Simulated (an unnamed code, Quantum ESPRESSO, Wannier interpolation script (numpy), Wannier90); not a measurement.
# 1T MoFI monolayer: anomalous Hall and Nernst conductivities from Wannier functions, part 3 of 3

How large a transverse current does the Berry curvature of 1T MoFI monolayer drive, and how does it follow the filling?

Quantum ESPRESSO and Wannier90; PBE with U = 1 eV on Mo, plane waves, spinors with spin–orbit coupling; Wannier interpolation.

So far. Step 4 (SCF on spinors): The run ends ferromagnetic, in the typed pattern.

## 11. Berry-phase sums

Level of this step: Wannier interpolation of PBE+U plane-wave DFT on spinors with spin-orbit coupling, PseudoDojo norm-conserving fully relativistic potentials; rigid bands, intrinsic parts; majority spin along the axis (Wannier interpolation script (numpy)).

Now the model is summed over the zone. Several meshes show the convergence; the finer ones use the symmetry of the state to skip equivalent points.

A script takes Wannier90's subspace and gauge as they are, with no iterations of its own, and reads the exact spin matrices. Pairs of states closer than 0.02 eV are damped in the spin and orbital sums (the key broadening serves the optics alone). Meshes are rounded to multiples of the Wannier mesh, and the results are averaged over the point group, which imposes its zeros and equalities. The cell holds 16.0 Å along the normal, vacuum included. Logs give S/cm of that cell; tables and results give the sheet's conductance, and components with a current or field along the normal have no meaning. The axis is that of the majority spin, which the programs print as a positive magnetization.

Contents of berry.in:

```
seed = w
model = wannier90
reduce_mesh = true
fermi_energy = 1.13287
temperature = 300
threads = 4
electrons = 20
moments = -0.000 -0.000 1.388  -0.000 0.000 0.041  0.000 -0.000 -0.011
meshes = 52 52 1  108 108 1  164 164 1
outer_window = -23.58 19.46
frozen_window = -23.58 3.12
broadening = 0.2
plane = -0.5 -0.5 -0.0  1 0 0  0 1 0
plane_points = 61
node_window = 0.2
node_mesh = 14
```

On the command line:

```bash
$ python berry.py berry.in
```

Log:

```text
Wannier interpolation of Berry-phase quantities

 bands 94, functions 28, k-points 16 (4 4 1), neighbours 8
 states in the outer window: 88 to 93; frozen: 25 to 27
 subspace: Omega_I = 29.3509 A^2 [...]; least singular value of the projections 1.84e-01; [...]; share on the trial orbitals 0.9223
 total spread 40.0023 A^2
   n      centre (A)                     spread (A^2)
   1    0.0000    0.0000    9.1785     2.4111
   2    0.0000    0.0000    9.2274     2.6162
   3    0.0000    0.0000    8.1406     1.2887
   4    0.0000    0.0000    8.0626     1.7049
   5    0.0000    0.0369    8.1304     1.4622
   6    0.0000    0.0395    8.1205     1.5249
[...]
sums are averaged over 6 operations of the point group (3 with time reversal)
 Fermi level of the model for 20 electrons at 300 K: 1.0875 eV (-45 meV from the typed one)
 model ready after 1 s

 anomalous Hall conductivity at the Fermi level (S/cm)
   mesh            T = 0: yz          zx          xy    |  T: yz          zx          xy       seconds   points summed
   52   52    1          0.0         0.0      -117.2  |         0.0         0.0      -118.2       1.0      2704
  108  108    1          0.0         0.0      -117.7  |         0.0         0.0      -118.3       0.8      2176
  164  164    1          0.0         0.0      -117.1  |         0.0         0.0      -118.2       1.8      4816
 mesh 52 52 1: spin Hall z:xy x:yz y:zx     -59.7      -1.0      -1.8; orbital     214.6     -89.2    -149.8; Nernst   0.000   0.000  -0.370
 mesh 108 108 1: spin Hall z:xy x:yz y:zx     -59.8      -1.0      -1.8; orbital     214.6     -89.2    -149.9; Nernst   0.000   0.000  -0.370
 mesh 164 164 1: spin Hall z:xy x:yz y:zx     -59.7      -1.0      -1.8; orbital     214.6     -89.2    -149.8; Nernst   0.000   0.000  -0.371
 largest part removed by the averaging on the shifted mesh 52 52 1 (noise of model and mesh): ahc 0, shc 0, ohc 0

 at the Fermi level, T = 300 K: states below 20.000, density of states 0.831 /eV a cell
 anomalous Nernst conductivity yz zx xy (A/(m K)):     0.000     0.000    -0.371
 plasma energies xx yy zz (eV):    0.894    0.894    0.000
 spin moment of the model (muB):    0.000    0.000    2.006
 orbital moment about the atoms (muB):   0.0000   0.0000   0.0605
 spin Hall conductivity ((hbar/e) S/cm); rows current, columns field
   x         6.4        0.0        0.0
             0.0       -6.4       -1.0
             0.0        1.8        0.0
   y         0.0       -6.4        1.0
            -6.4        0.0        0.0
            -1.8        0.0        0.0
   z         0.0      -59.7        0.0
            59.7        0.0        0.0
             0.0        0.0        0.0
 orbital (atom-centred) Hall conductivity ((hbar/e) S/cm); rows current, columns field
   x       121.7        0.0        0.0
             0.0     -121.7      -89.2
             0.0      149.8        0.0
   y         0.0     -121.7       89.2
          -121.7        0.0        0.0
          -149.8        0.0        0.0
   z         0.0      214.6        0.0
          -214.6        0.0        0.0
             0.0        0.0        0.0
 Berry curvature dipole D_ab:   0.0000  -0.0009   0.0000   0.0009   0.0000   0.0000   0.0000   0.0000   0.0000

[...]
curvature map on 61 x 61 points: largest |Omega| x y z (A^2)        1.6        1.5       39.3

 touching points of neighbouring bands within 0.2 eV: 0 found (0 s; the search isn't exhaustive)
    k (fractional)              lower band  E-EF (eV)  Chern number

 done after 6 s
```

Elapsed: 6.6 s, on 4 threads of Arm Neoverse V2, shared host; peak memory 0.15 GiB.

Counting electrons on the dense mesh moves the Fermi energy by -45 meV from the typed one; the mesh and smearing of the self-consistent run and the miss of the model all enter. All sums of the script use the moved value.

The model follows the run's bands within 1.5 eV of the Fermi energy to 27 meV r.m.s. and 162 meV at worst, inside the 50 and 400 meV that were set as limits.

On the meshes from coarse to fine the Hall conductance at 300 K reads -0.487, -0.487 and -0.487 e²/h. The last step changes it by under 1 %, so at the Fermi energy the sum has settled for this model.

On the meshes from coarse to fine the spin Hall component z:xy at 300 K reads -0.246, -0.246 and -0.246 (hbar/e) e²/h. The last step changes it by under 1 %, so at the Fermi energy the sum has settled for this model.

T = 300 K, mesh [164, 164, 1]. Table of anomalous Hall conductivity, xy by shift of the Fermi energy, zero at the neutral filling:

```tsv
shift of the Fermi energy (eV)	anomalous Hall conductivity, xy (e²/h)
-1.50	0.3
-1.40	0.347
-1.35	0.381
-1.25	0.568
-1.20	0.733
-1.10	0.749
-1.00	0.162
-0.95	0.03
-0.85	0.01
-0.75	0
-0.70	-0.003
-0.60	-0.01
-0.55	-0.012
-0.45	-0.018
-0.35	-0.071
-0.30	-0.233
-0.20	-0.653
-0.10	-0.703
-0.05	-0.598
0.00	-0.487
0.05	-0.387
0.10	-0.311
0.20	-0.34
0.30	-0.285
0.35	-0.4
0.45	-0.944
0.55	-1.47
0.60	-1.19
0.70	-0.573
0.75	-0.786
0.85	-0.828
0.95	-0.666
1.00	-0.48
1.10	-0.944
1.20	-1.27
1.25	-0.896
1.35	-0.438
1.40	-0.492
1.50	0.263
```

Bands and moments of 0 K. The anomalous Nernst conductivity, xy by T:

```tsv
T (K)	anomalous Nernst conductivity, xy (nA/K)
50	-0.097
100	-0.201
150	-0.305
200	-0.407
300	-0.592
400	-0.718
500	-0.777
```

T = 300 K, mesh [164, 164, 1]. The spin Hall conductivity, z:xy by shift of the Fermi energy, zero at the neutral filling:

shift of the Fermi energy (eV), spin Hall conductivity, z:xy ((hbar/e) e²/h) and a bar from the least value:
```
    -1.50      -0.12 ######################
    -1.40      -0.15 #####################
    -1.30      -0.21 ####################
    -1.20      -0.35 #################
    -1.10      -0.36 #################
    -1.00      -0.08 #######################
    -0.90      -0.01 ########################
    -0.80       0.00 ########################
    -0.65       0.00 ########################
    -0.55      -0.01 ########################
    -0.45      -0.01 ########################
    -0.35      -0.04 #######################
    -0.25      -0.25 ###################
    -0.15      -0.37 #################
    -0.05      -0.30 ##################
     0.00      -0.25 ###################
     0.05      -0.19 ####################
     0.15      -0.13 #####################
     0.25      -0.12 ######################
     0.35      -0.18 #####################
     0.45      -0.40 ################
     0.55      -0.53 ##############
     0.65      -0.55 #############
     0.80      -0.43 ###############
     0.90      -1.20 
     1.00      -0.87 #######
     1.10      -0.27 ###################
     1.20       0.21 ############################
     1.30       0.11 ##########################
     1.40       0.27 ##############################
     1.50       0.29 ##############################
```

Sign(Ω) log10(1 + |Ω|/Å²), Ω along z of the filled states over k along [1.0, 0.0, 0.0] and k along [0.0, 1.0, 0.0].

Values, 12 rows by 16 columns, each cell a mean:
```
 0.02  0.00 -0.08 -0.14  0.06 -0.12 -0.04  0.01  0.03  0.07  0.19  0.33  0.33  0.25  0.11  0.04
 0.09  0.04 -0.02 -0.10  0.41  0.45 -0.08 -0.03  0.04  0.09  0.19  0.26  0.06  0.09  0.24  0.16
 0.30  0.20  0.11  0.00  0.18  1.08  0.48  0.01  0.07  0.17  0.27  0.34  0.16 -0.03  0.17  0.33
 0.37  0.32  0.12 -0.07  0.00  0.70  1.26  0.40 -0.01 -0.03  0.14  0.36  0.35  0.27  0.26  0.32
 0.16  0.22  0.10 -0.47 -0.79 -0.10  0.25  0.18 -0.03 -0.85 -0.53  0.15  0.22  0.16  0.12  0.13
 0.03  0.05  0.09  0.03 -0.27 -0.14  0.36 -0.27  0.14 -0.04 -0.25  0.03  0.09  0.06  0.03  0.03
 0.02  0.01 -0.03 -0.05  0.11  0.60  0.35 -0.31 -0.15 -0.19  0.50  0.48  0.08 -0.05 -0.02  0.01
-0.06 -0.05 -0.09 -0.11  0.30  1.15  1.24  0.56  0.29  0.08  0.64  1.19  1.02  0.37 -0.05 -0.08
-0.17 -0.12 -0.13 -0.15  0.35  0.59  0.32  0.16 -0.17 -0.86 -0.39  0.16  0.32  0.49  0.41 -0.07
-0.16 -0.06 -0.04 -0.07 -0.15 -0.13 -0.10 -0.04  0.06 -0.16 -0.44  0.04  0.04 -0.07 -0.10 -0.15
-0.09 -0.12 -0.05 -0.05 -0.11 -0.11 -0.03  0.00  0.05  0.17  0.20  0.25  0.18  0.05 -0.01 -0.04
 0.01 -0.04 -0.14 -0.13 -0.16 -0.11 -0.01  0.02  0.03  0.10  0.25  0.38  0.31  0.14  0.04  0.02
```
Columns: k along [1.0, 0.0, 0.0] from -0.5 to 0.5; rows upwards: k along [0.0, 1.0, 0.0] from -0.5 to 0.5.

## 12. By hand

The log gives -118.2 S/cm for a cell 15.96 Å high. A sheet's conductance is that value times the height: -118.2 S/cm × 15.96×10⁻⁸ cm = -1.886×10⁻⁵ S. One quantum is e²/h = 3.874×10⁻⁵ S, so the sheet carries -0.487 e²/h, whatever the vacuum.

## 13. Results

```yaml
state: ferromagnetic
anomalous_hall_conductivity_at_300_k_sigma_xy: -0.487 e²/h
anomalous_nernst_conductivity_at_300_k_alpha_xy: -0.591 nA/K
spin_hall_conductivity_z_xy_spin_current_field_at_300_k: -0.246 (hbar/e) e²/h
wannier_functions: 28, miss along the path 27 meV r.m.s. near the Fermi energy
```

What this shows: At 300 K the intrinsic Hall conductivity of the sheet is -0.487 e²/h. The spin Hall conductivity z:xy is -0.246 (hbar/e) e²/h. A shift of the Fermi energy by ±0.1 eV moves the largest component between -0.703 and -0.311 e²/h, so doping, disorder or another functional can change it much. The curvature on the map reaches about 39 Å². In the results only the spin Hall component with the spin along the moments is given; where spin–orbit splittings are small, it also hangs on the damping of close pairs (0.02 eV here). Only the intrinsic part is computed; wherever there are carriers, scattering adds side-jump and skew parts of either sign. The typed magnetic state was kept; it was not shown to be the lowest, and a real sample may order otherwise.

[Logs and program files are shortened in this print: banners, set-up blocks, solver, clock and traceback lines can be left out without a mark of their own.]

[Logs are printed without paths, hosts, clocks, repeated set-up lines and the standing remarks that a program may print on its own settings, such as how far it seeks lower states.]

[Hosts, paths, dates, database ids (printed as entryN), source tags and the programs' standing remarks are cut or masked in the printed files.]

[Where a cell is said to come from a database of computed structures, the database is the Materials Project.]

[Lattice constants of own cells that a recipe calls measured were typed without a cited source.]

[This study's Quantum ESPRESSO runs used version 7.5.]
